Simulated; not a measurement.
Entries from a set of simulations; values are calculated unless marked as measured.

```
! title: Simulated STM of C5H5N on 2H-MoS2, top site
! method: plane-wave DFT, PBE-D3(BJ), built-in PAW; Tersoff-Hamann images (and 3 further levels or steps)
! program: unnamed code
! settings of one run: cutoff 600 eV, 6×6×1 k-mesh, Fermi-Dirac occupations, smearing width 0.05 eV, surface C5H5N on 2H-MoS2, top site, biases (-1, -1.5, -2.5, 1, 1.5, 2.5) V, heights (3, 4.5) Å, PAW set soft 2
! cost: 6 runs, 56 min in all on 4 threads of Arm Neoverse V1, shared host (the runs of this entry)
! notes: The program’s warnings: xc potential rough in thin density. The in-plane cell was held at the value typed in, not relaxed. Spin-orbit coupling is left out, which matters for the bands of elements this heavy.
! filled states, sample bias -1 V, setpoint the mean density at 3 Å: corrugation 2.1 Å, highest 0.7 Å off the nearest upper atom (C)
! filled states, sample bias -1 V, setpoint the mean density at 4.5 Å: corrugation 1.7 Å, highest 0.7 Å off the nearest upper atom (C)
! filled states, sample bias -1.5 V, setpoint the mean density at 4.5 Å: corrugation 1.7 Å, highest 1.1 Å off the nearest upper atom (N)
! filled states, sample bias -2.5 V, setpoint the mean density at 4.5 Å: corrugation 1.8 Å, highest over C
! empty states, sample bias +1 V, setpoint the mean density at 4.5 Å: corrugation 2.1 Å, highest over C
! empty states, sample bias +1.5 V, setpoint the mean density at 3 Å: corrugation 1.8 Å, highest over C
! empty states, sample bias +1.5 V, setpoint the mean density at 4.5 Å: corrugation 1.5 Å, highest over C
! empty states, sample bias +2.5 V, setpoint the mean density at 3 Å: corrugation 1.7 Å, highest over C
! empty states, sample bias +2.5 V, setpoint the mean density at 4.5 Å: corrugation 1.4 Å, highest over C
CELL_PARAMETERS angstrom
9.54000 0.00000 0.00000
-4.77000 8.26188 0.00000
0.00000 0.00000 23.36260
ATOMIC_POSITIONS crystal
S 0.11111 0.22222 0.36383
S 0.11141 0.55575 0.36406
S 0.11135 0.88879 0.36408
S 0.44440 0.22187 0.36407
S 0.44434 0.55575 0.36406
S 0.44437 0.88874 0.36431
S 0.77747 0.22187 0.36407
S 0.77771 0.55542 0.36409
S 0.77744 0.88879 0.36408
Mo 0.99992 0.99983 0.43064
Mo 0.99995 0.33339 0.43064
Mo 0.00000 0.66649 0.43077
Mo 0.33327 0.99994 0.43096
Mo 0.33344 0.33339 0.43064
Mo 0.33321 0.66642 0.43101
Mo 0.66667 0.99994 0.43096
Mo 0.66661 0.33322 0.43078
Mo 0.66649 0.66649 0.43077
S 0.11108 0.22217 0.49676
S 0.11080 0.55521 0.49762
S 0.11073 0.88865 0.49753
S 0.44448 0.22248 0.49753
S 0.44441 0.55521 0.49762
S 0.44439 0.88877 0.49774
S 0.77800 0.22248 0.49753
S 0.77773 0.55546 0.49754
S 0.77791 0.88865 0.49753
N 0.19536 0.39072 0.62820
C 0.02548 0.05095 0.63269
C 0.27287 0.30600 0.62925
C 0.03313 0.30600 0.62925
C 0.94303 0.13719 0.63147
C 0.19417 0.13719 0.63147
H 0.95952 0.91904 0.63372
H 0.40498 0.37697 0.62760
H 0.97200 0.37697 0.62760
H 0.81120 0.07521 0.63155
H 0.26401 0.07521 0.63155
```

[Logs are printed without paths, hosts, clocks, repeated set-up lines and the standing remarks that a program may print on its own settings, such as how far it seeks lower states.]

[Hosts, paths, dates, database ids (printed as entryN), source tags and the programs' standing remarks are cut or masked in the printed files.]
